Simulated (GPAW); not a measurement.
## 1T-MnO2 monolayer: dipole along the normal against field, fitted and tested on a withheld row

System: 1T-MnO2 monolayer, 2 O and 1 Mn in the cell. Cell as run: a = 2.852, b = 2.852, c = 19.958 Å, angles 90.0, 90.0, 120.0°, 3 atoms. From the study “1T-MnO2 monolayer in an electric field”.

Method: GPAW, PAW setups; layer in a repeated cell with vacuum, relaxation of atoms and in-plane cell; induced dipole against applied field (GPAW 26.7.0). Settings shared by all rows: cutoff 500 eV. The levels nearest the Fermi level on the mesh lie 1.10 eV apart, so the slab is gapped there: the smearing puts the Fermi level inside the gap, and from either face the ionisation energy is the work function plus 0.60 eV. Both are Kohn-Sham levels on the mesh, and semilocal gaps are too small, so the affinity tends to come out too large and the ionisation energy too small. One magnetic start was tried; another order may lie lower. The layer's cell and atoms come from the relaxation; spin-orbit coupling and temperature are left out.

The table, with one value held back:

```csv
field (V/Å),dipole along the normal (e·Å)
-0.2,-0.02393
-0.1,-0.01197
-0.05,-0.00598
0,-0.00005
0.05,0.00598
0.1,0.01197
0.2,?
0.3,0.03591
```

Q: Choose a law, fit it, and give the withheld dipole along the normal (field = 0.2 V/Å).

**Law.** In a weak field the induced dipole is proportional to the field, so the points should lie on a straight line whose intercept is the permanent dipole. In symbols, p = c0 + c1 F, with dipole along the normal in e·Å.

**Fit.** Least squares on 7 rows: the means are 0.0142857 for F and 0.00170429 for the value; the sums about the means are Sxx = 0.153571 and Sxy = 0.0183806. So c1 = Sxy/Sxx = 0.119687 and c0 = 0.00170429 − c1 × 0.0142857 = -5.5349e-6.

| field (V/Å) | computed | fit | computed − fit |
| --- | --- | --- | --- |
| -0.2 | -0.02393 | -0.023943 | 0.000013 |
| -0.1 | -0.01197 | -0.011974 | 0.000004 |
| -0.05 | -0.00598 | -0.005990 | 0.000010 |
| 0 | -0.00005 | -0.000006 | -0.000044 |
| 0.05 | 0.00598 | 0.005979 | 0.000001 |
| 0.1 | 0.01197 | 0.011963 | 0.000007 |
| 0.3 | 0.03591 | 0.035901 | 0.000009 |

The slope, 0.12 e Å²/V, is the response of the cell; times 14.40 eV Å it is a polarisability volume α of 1.72 Å³. Over the cell's area of 7.046 Å², 4πα/A = 3.07 Å, which in a slab model is d (1 − 1/ε).

**Prediction.** At field = 0.2 V/Å the law predicts 0.023932 e·Å. The computed value is 0.02393 e·Å, within one unit of its last digit of the prediction. The row lies between fitted rows, so this is an interpolation. The miss is of the size of the rounding of the printed values.

Wall times in the study that this comes from, which may hold more runs than are used here (GPAW, whole script, PBE, spin-polarised, MnO2, 3 atoms, k-mesh 12×12, cutoff 500 eV): 8 runs, 60 s to 4.1 min each, on 1 thread of Arm Neoverse V1, shared host.

[Logs are printed without paths, hosts, clocks, repeated set-up lines and the standing remarks that a program may print on its own settings, such as how far it seeks lower states.]

[Hosts, paths, dates, database ids (printed as entryN), source tags and the programs' standing remarks are cut or masked in the printed files.]
